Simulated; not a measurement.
# How many bands does the GW gap of MoS2/WS2 (heterobilayer) need?

Aim: see how the G0W0 gap of MoS2/WS2 (heterobilayer) on PBEsol moves with empty bands and screening cutoff, and what each rung costs.

Program: an electronic-structure code. Level of theory: G0W0 on PBEsol, plane waves, PAW. Results are calculated unless marked as measured.

## Step 1: Starting point

The cell holds 6 atoms: 1 Mo, 4 S and 1 W. Its edges and angles: a = 3.116 Å, b = 3.116 Å, c = 41.200 Å, α = 90.0°, β = 90.0°, γ = 120.0°. Regions: layer 1 (MoS2), 3 atoms (1 Mo and 2 S); layer 2 (WS2), 3 atoms (1 W and 2 S). Vacuum lies along c.

The structure was relaxed with PBEsol-D3(BJ). The runs that relaxed it are not among those shown. Spin-orbit coupling is left out unless a step names it. The default PAW set here is soft_1. Its files were made with PBE; for other functionals the partial waves and projectors stay those of PBE. The Coulomb interaction is cut off across the vacuum.

## Step 2: 278 empty bands, screening to 50 eV

Now the one-shot GW correction: screening in the RPA, then the self-energy of the levels asked for.

input.yaml

```yaml
crystal:
  lattice:
    - [3.1163843718, 0.0, 0.0]
    - [-1.5581921859, 2.6988680339, 0.0]
    - [0.0, 0.0, 41.2]
  atoms:
    - { symbol: Mo, position: [0.3333333333, 0.6666666667, 0.4284835154] }
    - { symbol: S, position: [0.6666666667, 0.3333333333, 0.4664004256] }
    - { symbol: S, position: [0.6666666667, 0.3333333333, 0.3905485319] }
    - { symbol: W, position: [0.6666666667, 0.3333333333, 0.5712424273] }
    - { symbol: S, position: [0.3333333333, 0.6666666667, 0.6094514681] }
    - { symbol: S, position: [0.3333333333, 0.6666666667, 0.5330469004] }
  periodic: [true, true, false]
kpoints:
  mp_grid: { grid: [9, 9, 1] }
hamiltonian:
  xc: pbesol
  pseudopotentials: { kind: paw, paw: { folder: "./paw" } }
scf:
  occupations: { method: fixed }
gw:
  n_empty_bands: 278
  ecut_chi: 50
  qp_bands: [v2, c2]
  qp_kpoints: band_edges
  screening: { model: contour_deformation }
```

Launch:

```console
$ dft run input.yaml --threads 3 --pin off --max-ram 92160MiB --backend cuda --events-out ev --progress --plain --runs-dir out --devices 1 --max-vram 13GiB
```

Numbers of over 12 decimals in the logs are rounded to 6 here.

Output:

```text
Warning: <dir> the record states the generating functional pbe (its physics header spells it `PBE`), which answers neither for hamiltonian.xc's functional nor for the pbesol family's — results may be inconsistent (PPs are generated against a specific XC)
Warning: <dir> the record states the generating functional pbe (its physics header spells it `PBE`), which answers neither for hamiltonian.xc's functional nor for the pbesol family's — results may be inconsistent (PPs are generated against a specific XC)
Warning: <dir> the record states the generating functional pbe (its physics header spells it `PBE`), which answers neither for hamiltonian.xc's functional nor for the pbesol family's — results may be inconsistent (PPs are generated against a specific XC)
GPUs: using 1 of 1 available (devices: 1).
Engine: dft, x86_64-unknown-linux-gnu
Pseudopotentials: kind: paw
Pseudopotential: Mo, paw, valence charge 14, recommended cutoff 420 eV (normal), <dir>
Pseudopotential: S, paw, valence charge 6, recommended cutoff 420 eV (normal), <dir>
Pseudopotential: W, paw, valence charge 14, recommended cutoff 420 eV (normal), <dir>
Functional definition: PBEsol
  exchange = pbesol_x
  correlation = pbesol_c
device memory: the entry about to start is reckoned to put 2.4 GiB on a device that reports 60.4 GiB free (of which the cap on the GPU budget leaves the run 13.0 GiB)
GPU FFT provider: cuFFT
GPU libraries: cuBLAS 13.8.2, cuFFT 12.4.0, cuSOLVER 12.3.4
Crystal: 6 atoms, lattice volume = 346.521 Å³
Basis set: ecut = 420 eV, 6725 PW (Γ)
Bands: 32, of which v1, the nominal top of the filled ones, is band 26 counted from 1 (25 counted from 0)
Symmetry: 6 space group operations
Space group: P3m1 (ITA 156), of the structure as read, at distance tolerance 7.0e-5 Å
k-points: 12 of 81 (time reversal used)
Non-local potential: Mo, projectors of the file, l = 0: 3, l = 1: 2, l = 2: 2, l = 3: 1
Non-local potential: S, projectors of the file, l = 0: 2, l = 1: 2, l = 2: 1
Non-local potential: W, projectors of the file, l = 0: 3, l = 1: 2, l = 2: 2, l = 3: 1
PAW form: soft (Blöchl's): semilocal exchange-correlation on the pseudo side does not see the compensation charge
PAW frozen core: Mo, regenerated for the run's functional, and the local potential with it (the file was generated under x = pbe(κ = 0.804, μ = 0.219515), c = pbe(β = 0.066725))
PAW frozen core: S, regenerated for the run's functional, and the local potential with it (the file was generated under x = pbe(κ = 0.804, μ = 0.219515), c = pbe(β = 0.066725))
PAW frozen core: W, regenerated for the run's functional, and the local potential with it (the file was generated under x = pbe(κ = 0.804, μ = 0.219515), c = pbe(β = 0.066725))
PAW one-centre angular grid: Mo, 590 points (default); XC on 64 Gauss nodes
PAW one-centre angular grid: S, 110 points (default); XC on 64 Gauss nodes
PAW one-centre angular grid: W, 590 points (default); XC on 64 Gauss nodes
Initial wavefunctions: pseudopotential atomic-orbital guess
GPU buffer pool allocated for 165888 grid points (all kernels)
GPU transforms: local potential and band sums: pruned to the plane-wave sphere, on 24×24×288
Functional: x = pbesol(κ = 0.804, μ = 0.123457), c = pbesol(β = 0.046)
SCF iter   1: F=—  HF=-18702.020144 eV  |F-HF|=—  |Δ(HF+E_count)|=         —  Δρ=3.76e-2  dr2=6.77e0  ethr=3.10e-3  ⟨swp⟩=8.3  Hψ=2530  notcnv=0  defer=40
preconditioner: auto → Resta (q_TF=auto, 1.989 Å⁻¹)  ε∞=2.9  [insulator: Δε(μ)=1.044 eV  Ē_g=8.798 eV  n_scr=26 (ndim 8)  ℏωp=12.0 eV  f_vac=0.688  ε∞_Penn≈2.9  vacuum switching on, ρ_ref=5.6e-3 e/Å³]
SCF iter   2: F=—  HF=-18700.822732 eV  |F-HF|=—  |Δ(HF+E_count)|=    1.20e0  Δρ=2.07e-2  dr2=4.18e0  ethr=3.10e-3  ⟨swp⟩=5.2  Hψ=1122  notcnv=0  defer=44
SCF iter   3: F=—  HF=-18700.303909 eV  |F-HF|=—  |Δ(HF+E_count)|=   5.19e-1  Δρ=1.06e-2  dr2=3.82e-1  ethr=3.10e-3  ⟨swp⟩=4.8  Hψ=977  notcnv=0  defer=40
SCF iter   4: F=—  HF=-18700.226208 eV  |F-HF|=—  |Δ(HF+E_count)|=   7.77e-2  Δρ=3.24e-3  dr2=7.93e-2  ethr=7.35e-4  ⟨swp⟩=3.6  Hψ=893  notcnv=0  defer=47
SCF iter   5: F=—  HF=-18700.223346 eV  |F-HF|=—  |Δ(HF+E_count)|=   2.86e-3  Δρ=1.54e-3  dr2=4.01e-2  ethr=1.53e-4  ⟨swp⟩=4.6  Hψ=897  notcnv=0  defer=48
SCF iter   6: F=—  HF=-18700.220835 eV  |F-HF|=—  |Δ(HF+E_count)|=   2.51e-3  Δρ=8.51e-4  dr2=8.55e-3  ethr=7.72e-5  ⟨swp⟩=2.2  Hψ=549  notcnv=0  defer=48
SCF iter   7: F=—  HF=-18700.220379 eV  |F-HF|=—  |Δ(HF+E_count)|=   4.56e-4  Δρ=2.63e-4  dr2=5.38e-4  ethr=1.64e-5  ⟨swp⟩=3.2  Hψ=661  notcnv=0  defer=48
SCF iter   8: F=—  HF=-18700.220523 eV  |F-HF|=—  |Δ(HF+E_count)|=   1.44e-4  Δρ=1.51e-4  dr2=3.28e-4  ethr=1.03e-6  ⟨swp⟩=3.3  Hψ=844  notcnv=0  defer=48
SCF iter   9: F=—  HF=-18700.220509 eV  |F-HF|=—  |Δ(HF+E_count)|=   1.42e-5  Δρ=7.51e-5  dr2=2.93e-5  ethr=6.32e-7  ⟨swp⟩=2.8  Hψ=577  notcnv=0  defer=48
SCF iter  10: F=—  HF=-18700.220519 eV  |F-HF|=—  |Δ(HF+E_count)|=   1.00e-5  Δρ=2.92e-5  dr2=5.49e-6  ethr=5.64e-8  ⟨swp⟩=3.0  Hψ=790  notcnv=0  defer=46
SCF iter  11: F=—  HF=-18700.220520 eV  |F-HF|=—  |Δ(HF+E_count)|=   1.69e-6  Δρ=1.43e-5  dr2=2.09e-6  ethr=1.06e-8  ⟨swp⟩=2.9  Hψ=683  notcnv=0  defer=46
[...]
device memory: the entry about to start is reckoned to put 5.9 GiB on a device that reports 49.5 GiB free (of which the cap on the GPU budget leaves the run 13.0 GiB)
NSCF: frozen V_eff on 12 k-points
G₀W₀ screening: q 1/12
[... further progress lines ...]
device memory: the entry about to start is reckoned to put 1.2 GiB on a device that reports 42.2 GiB free (of which the cap on the GPU budget leaves the run 13.0 GiB)
NSCF: frozen V_eff on 1 k-points
SCF converged after 13 iterations
Free energy (F): -18700.220520 eV
Harris-Foulkes:  -18700.220520 eV  (|F-HF|=1.56e-8)
Internal energy: -18700.220520 eV  (E = F + TS)
E sigma→0 (E₀):  -18700.220520 eV
Fermi energy:    -5.240289 eV
--- Per-component energies (eV) ---
  E_band       = -1200.497010
  E_kinetic    = 1273.131315
  E_local      = -196547.619575  (includes V_loc(G=0)·N_el)
  E_nonlocal   = 266.172671
  E_hartree    = 97478.093926
  E_xc         = -796.186480
  E_vxc        = -784.678439  (∫ρ·V_xc dr)
  E_paw        = -13974.554799  (= ΣΔE_a)
  E_vpaw       = -363.671093  (= ΣTr[D̂ρ^β])
  E_aug_tail   = 0.000194  (compensation charges beyond the density's cutoff)
  E_ewald      = 93600.063273
  E_core_change = 0.678955  (= ΣΔE_core)
  E_smearing   = -0.000000  (= −TS)
  E_closure    = -0.000000  (closes the sum)
  Σ components = -18700.220520   (vs F -18700.220520, Δ=0.00e0)
--- Band table (eV; the first three rows and the last of 12) ---
  k-point 0: bands = [... 22 lower, -7.2440, -7.2440, -6.2359, -5.2403, -2.9900, -2.9900, -2.7687, -2.7687, ... 2 higher]
  k-point 1: bands = [... 22 lower, -7.2086, -6.8009, -6.2582, -5.5925, -3.1964, -3.1488, -2.9893, -2.9430, ... 2 higher]
  k-point 2: bands = [... 22 lower, -7.4694, -7.0092, -6.6020, -6.4975, -3.7643, -3.3777, -3.2896, -3.0046, ... 2 higher]
  k-point 11: bands = [... 22 lower, -8.0960, -8.0921, -5.9681, -5.7253, -4.0227, -3.6658, -3.2105, -2.2884, ... 2 higher]
--- G₀W₀: contour deformation, 7 samples at zero and on the imaginary axis and 2 off it, 81 q-points, 278 empty bands' worth ---
  eigenvalues of the whole cell's RPA ε∞ on this k-mesh (on a slab, of 1 + 4πα/V) = 1.2452, 5.0148, 5.0148; static W/v taken at q = 0 is 0.374321
  bands read: the sum over 304 bands ends inside a degenerate multiplet in 1 slot, whose members it reads at an even weight; the widest, k=0: bands 304 to 305 (counted from 1) at 1/2 each
  gw.qp_kpoints: band_edges: 10 of 12 stored k-points solved, in 1 pass; an edge of the gap read off the rows below is read off those points alone
    valence top: of the k-points left out ik 8 came nearest to being solved in a further pass, in band 25 (counted from 1, as in the quasiparticle table): it holds the edge there only if its correction is more favourable than any solved in that band by at least 1.069 eV; those differ by 0.235 eV
    conduction bottom: of the k-points left out ik 4 came nearest to being solved in a further pass, in band 27 (counted from 1, as in the quasiparticle table): it holds the edge there only if its correction is more favourable than any solved in that band by at least 0.592 eV; those differ by 0.212 eV
    ik  band        ε_KS         Σx   Σc(E_QP)       V_xc       Z   E_QP_lin       E_QP  E_QP is
     0    25     -6.2359   -18.4665     1.2896   -17.3284  0.7426    -6.0848    -6.0844  root
     0    26     -5.2403   -19.2612     0.9676   -18.5362  0.7531    -4.9985    -4.9977  root
     0    27     -2.9900   -13.7184    -3.8044   -18.4632  0.7415    -2.0263    -2.0496  root
     0    28     -2.9900   -13.7184    -3.8044   -18.4632  0.7415    -2.0263    -2.0496  root
     1    25     -6.2582   -18.7464     1.3271   -17.5887  0.7423    -6.0893    -6.0888  root
     1    26     -5.5925   -19.2344     1.1355   -18.3198  0.7516    -5.3723    -5.3716  root
     1    27     -3.1964   -13.5651    -3.7935   -18.2665  0.7392    -2.2658    -2.2884  root
     1    28     -3.1488   -13.8453    -3.7797   -18.5292  0.7429    -2.2226    -2.2446  root
     2    25     -6.6020   -19.1889     1.4801   -17.9223  0.7376    -6.3893    -6.3886  root
     2    26     -6.4975   -19.1464     1.4559   -17.8619  0.7451    -6.3265    -6.3262  root
     2    27     -3.7643   -13.4150    -3.5629   -17.8059  0.7485    -2.9210    -2.9363  root
     2    28     -3.3777   -14.3820    -3.6457   -18.9374  0.7362    -2.4453    -2.4679  root
     3    25     -7.1187   -18.6282     1.7341   -16.9987  0.7369    -7.0144    -7.0141  root
     3    26     -6.8992   -19.0050     1.6433   -17.5372  0.7383    -6.7243    -6.7237  root
     3    27     -3.5707   -14.1282    -3.8683   -18.9031  0.7409    -2.6427    -2.6640  root
     3    28     -3.5537   -15.3943    -3.8720   -20.2763  0.7334    -2.5159    -2.5437  root
     5    25     -6.4326   -19.2469     1.4349   -18.0219  0.7389    -6.2236    -6.2228  root
     5    26     -6.2163   -19.2282     1.3796   -18.0332  0.7477    -6.0323    -6.0317  root
     5    27     -3.7672   -13.4014    -3.4435   -17.6588  0.7494    -2.9390    -2.9533  root
     5    28     -3.4144   -13.6449    -3.7926   -18.3579  0.7486    -2.4736    -2.4939  root
     6    25     -6.7814   -19.7134     1.6142   -18.3667  0.7318    -6.5154    -6.5138  root
     6    26     -6.6910   -19.5358     1.6022   -18.0839  0.7451    -6.5412    -6.5407  root
     6    27     -4.0704   -13.5551    -3.4383   -17.8241  0.7523    -3.2257    -3.2398  root
     6    28     -3.5211   -13.8711    -3.6544   -18.3976  0.7495    -2.6314    -2.6491  root
[...]
10    25     -6.2751   -18.9370     1.0701   -18.1385  0.7432    -6.0046    -6.0035  root
    10    26     -6.0958   -19.0095     1.0567   -18.1697  0.7513    -5.8796    -5.8789  root
    10    27     -3.6962   -15.8287    -3.6853   -20.5138  0.7357    -2.6706    -2.6964  root
    10    28     -3.2107   -15.3048    -3.6714   -19.8677  0.7507    -2.3003    -2.3193  root
    11    25     -5.9681   -19.0156     0.7444   -18.6104  0.7437    -5.6304    -5.6289  root
    11    26     -5.7253   -18.9259     0.7448   -18.4143  0.7555    -5.4929    -5.4922  root
    11    27     -4.0227   -16.1741    -3.4784   -20.6788  0.7395    -2.9722    -2.9965  root
    11    28     -3.6658   -15.8514    -3.3754   -20.1356  0.7588    -2.7409    -2.7570  root
```

It took 42 s on 1 × NVIDIA H100 80GB HBM3 (shared by 6 runs) with 3 threads of AMD EPYC 7R13 (Zen 3), shared host; peak memory 1.8 GiB; 59 s of CPU time.

Numbers from this step:

```
bands summed                                 : 304
plane waves in the screening matrix          : 269
q-points in the mesh                         : 81
G0W0 gap on the mesh                         : 1.758 eV
k of the valence top                         : 0, 0, 0
k of the conduction bottom                   : 0.1111, 0.2222, 0
starting gap on the mesh                     : 1.170 eV
Z at the valence top                         : 0.7531
Z at the conduction bottom                   : 0.7523
least direct G0W0 gap on the computed points : 2.496 eV
```

The gap on the mesh goes from 1.17 eV to 1.76 eV, a correction of +0.59 eV. Between the two edge states, bare exchange in place of the xc potential would open the gap by 4.99 eV, and correlation takes back 4.41 eV.

## Step 3: 671 empty bands, screening to 90 eV

Another rung: the empty bands reach about as high as the screening cutoff, so the two stay in balance.

input.yaml, as its differences from that of step 2:

```diff
@@ -20,5 +20,6 @@
   occupations: { method: fixed }
+  convergence: { dr2_threshold: 1.0e-10 }
 gw:
-  n_empty_bands: 278
-  ecut_chi: 50
+  n_empty_bands: 671
+  ecut_chi: 90.0
   qp_bands: [v2, c2]
```

Output:

```text
[...]
GPUs: using 1 of 1 available (devices: 1).
[...]
GPU FFT provider: cuFFT
GPU libraries: cuBLAS 13.8.2, cuFFT 12.4.0, cuSOLVER 12.3.4
Crystal: 6 atoms, lattice volume = 346.521 Å³
Basis set: ecut = 420 eV, 6725 PW (Γ)
Bands: 32, of which v1, the nominal top of the filled ones, is band 26 counted from 1 (25 counted from 0)
Symmetry: 6 space group operations
[...]
k-points: 12 of 81 (time reversal used)
[...]
GPU buffer pool allocated for 165888 grid points (all kernels)
[...]
SCF iter   1: F=—  HF=-18702.020144 eV  |F-HF|=—  |Δ(HF+E_count)|=         —  Δρ=3.76e-2  dr2=6.77e0  ethr=3.10e-3  ⟨swp⟩=8.3  Hψ=2530  notcnv=0  defer=40
[...]
SCF iter  17: F=-18700.220520 eV  HF=-18700.220520 eV  |F-HF|=1.71e-10  |Δ(HF+E_count)|=  7.28e-12  Δρ=5.22e-8  dr2=3.73e-11  ethr=1.00e-12  ⟨swp⟩=13.8  Hψ=2529  notcnv=0
SCF 1 converged in 17 iterations: F = -18700.220520 eV  dr2 = 3.73e-11
[...]
NSCF: frozen V_eff on 12 k-points, pencils in batches of 32, up to order 128
[...]
NSCF: frozen V_eff on 12 k-points
WARN: eigensolver did not converge (k=0): 2 band(s) unlocked after 6 eigensolves, warm-restarted (20 sweeps on the last) at ethr=1.42e-11 eV (storage-precision floor; scheduled 1.00e-12 eV) (lowest unlocked band 700, counted from 0; max residual 2.13e-4 eV among the unlocked bands, 2.13e-4 eV over every band; other slots of this pass that fall short are told together in one closing line; warning suppressed until the next SCF loop or pass starts)
G₀W₀ screening: q 1/12
[...]
k-point 11: bands = [... 22 lower, -8.0956, -8.0918, -5.9677, -5.7250, -4.0224, -3.6654, -3.2101, -2.2881, ... 2 higher]
[...]
band pass: the eigensolver left bands unlocked in 1 slot; of largest residual, k=0: 1 band unlocked, the lowest band 701 (counted from 1), max residual 1.27e-4 eV over all its bands; `*` marks the rows of those k-points, and any row can be off: every row's sums read bands of every k-point
[...]
0    25     -6.2355   -18.4666     1.0227   -17.3284  0.7368    -6.3512    -6.3509  root *
     0    26     -5.2399   -19.2612     0.6396   -18.5362  0.7461    -5.3254    -5.3253  root *
     0    27     -2.9896   -13.7184    -4.1179   -18.4632  0.7348    -2.3533    -2.3627  root *
     0    28     -2.9896   -13.7184    -4.1179   -18.4632  0.7348    -2.3533    -2.3627  root *
     1    25     -6.2578   -18.7464     1.0525   -17.5888  0.7364    -6.3632    -6.3630  root
     1    26     -5.5922   -19.2344     0.8159   -18.3197  0.7448    -5.6910    -5.6908  root
     1    27     -3.1960   -13.5651    -4.0893   -18.2665  0.7327    -2.5745    -2.5839  root
     1    28     -3.1485   -13.8453    -4.0857   -18.5292  0.7362    -2.5415    -2.5503  root
     2    25     -6.6017   -19.1890     1.1999   -17.9224  0.7316    -6.6685    -6.6684  root
     2    26     -6.4971   -19.1464     1.1678   -17.8618  0.7391    -6.6141    -6.6139  root
     2    27     -3.7639   -13.4151    -3.8389   -17.8059  0.7422    -3.2057    -3.2120  root
     2    28     -3.3774   -14.3820    -3.9540   -18.9374  0.7293    -2.7671    -2.7760  root
[...]
11    25     -5.9677   -19.0157     0.4593   -18.6105  0.7381    -5.9137    -5.9137  root
    11    26     -5.7250   -18.9259     0.4523   -18.4142  0.7499    -5.7844    -5.7843  root
    11    27     -4.0224   -16.1741    -3.7886   -20.6788  0.7324    -3.2960    -3.3065  root
    11    28     -3.6654   -15.8514    -3.6902   -20.1356  0.7522    -3.0651    -3.0714  root
[key lines of the parts left out:]
SCF converged after 17 iterations
Free energy (F): -18700.220520 eV
Fermi energy:    -5.239922 eV
```

Elapsed: 1.7 min, on 1 × NVIDIA H100 80GB HBM3 (shared by 6 runs) with 3 threads; peak memory 3.2 GiB.

Numbers from this step:

```
bands summed                                 : 697
plane waves in the screening matrix          : 717
q-points in the mesh                         : 81
G0W0 gap on the mesh                         : 1.818 eV
k of the valence top                         : 0, 0, 0
k of the conduction bottom                   : 0.1111, 0.2222, 0
starting gap on the mesh                     : 1.170 eV
Z at the valence top                         : 0.7461
Z at the conduction bottom                   : 0.7464
least direct G0W0 gap on the computed points : 2.478 eV
```

Against the run with 9×9×1 mesh, 278 empty bands, screening to 50 eV, the gap moves by +0.06 eV.

## Step 4: Convergence and cost

Times are wall times on 1 × NVIDIA H100 80GB HBM3 (shared by 6 runs) with 3 threads of AMD EPYC 7R13 (Zen 3), shared host, good to a factor of about two.

| mesh | files | frequency | bands summed | cutoff (eV) | start (eV) | G0W0 (eV) | time | host memory (GiB) |
| --- | --- | --- | --- | --- | --- | --- | --- | --- |
| 9×9×1 | default PAW | contour deformation | 304 | 50 | 1.170 | 1.758 | 42 s | 1.8 |
| 9×9×1 | default PAW | contour deformation | 697 | 90 | 1.170 | 1.818 | 1.7 min | 3.2 |

How the two edges are built up, in eV (the quasiparticle level is the starting level plus Σx plus Σc less Vxc):

| run | edge | start | Σx | Σc | Vxc | Z | QP |
| --- | --- | --- | --- | --- | --- | --- | --- |
| 304 bands | valence top | -5.24 | -19.26 | 0.97 | -18.54 | 0.75 | -5.00 |
| 304 bands | conduction bottom | -4.07 | -13.56 | -3.44 | -17.82 | 0.75 | -3.24 |
| 697 bands | valence top | -5.24 | -19.26 | 0.64 | -18.54 | 0.75 | -5.33 |
| 697 bands | conduction bottom | -4.07 | -13.56 | -3.71 | -17.82 | 0.75 | -3.51 |

## Step 5: What came out

| Property | Result |
| --- | --- |
| 304 bands, 50 eV | 1.758 eV |
| 697 bands, 90 eV | 1.818 eV |
| estimated limit in bands and cutoff | 1.86 eV |
| mesh and start | 9×9×1, PBEsol |

A line in one over the bands through the two rungs gives 1.86 eV, +0.05 eV from the top rung; with two points alone it is an unchecked estimate. The rungs stand 0.11 eV (304 bands) and 0.05 eV (697 bands) from it. From 304 to 697 bands the gap moves by +0.06 eV while the time grows 2.4-fold. Σc changes by −0.33 eV at the valence top and −0.27 eV at the conduction bottom, so the levels themselves move more than the gap between them. The 9×9×1 mesh misses a band edge: over a band path and its finer mesh (run apart) the PBEsol gap is 1.08 eV, so the G0W0 gap over the zone may lie about 0.09 eV below its value on the mesh. The mesh in the plane is coarse for a sheet; gap and any exciton binding can still move on denser ones. The many-body steps are scalar-relativistic: spin-orbit coupling is not in them.

[Paths, hosts, dates, memory and timing lines, banners, echoed tables and standing remarks are left out of the program output.]

[Logs are printed without paths, hosts, clocks, repeated set-up lines and the standing remarks that a program may print on its own settings, such as how far it seeks lower states.]

[Runs of the session that timed out or met a known fault of the program may be left out.]

[Cells called generated may have been cut or substituted from an entry of the Crystallography Open Database or the Materials Project.]

[Hosts, paths, dates, database ids (printed as entryN), source tags and the programs' standing remarks are cut or masked in the printed files.]
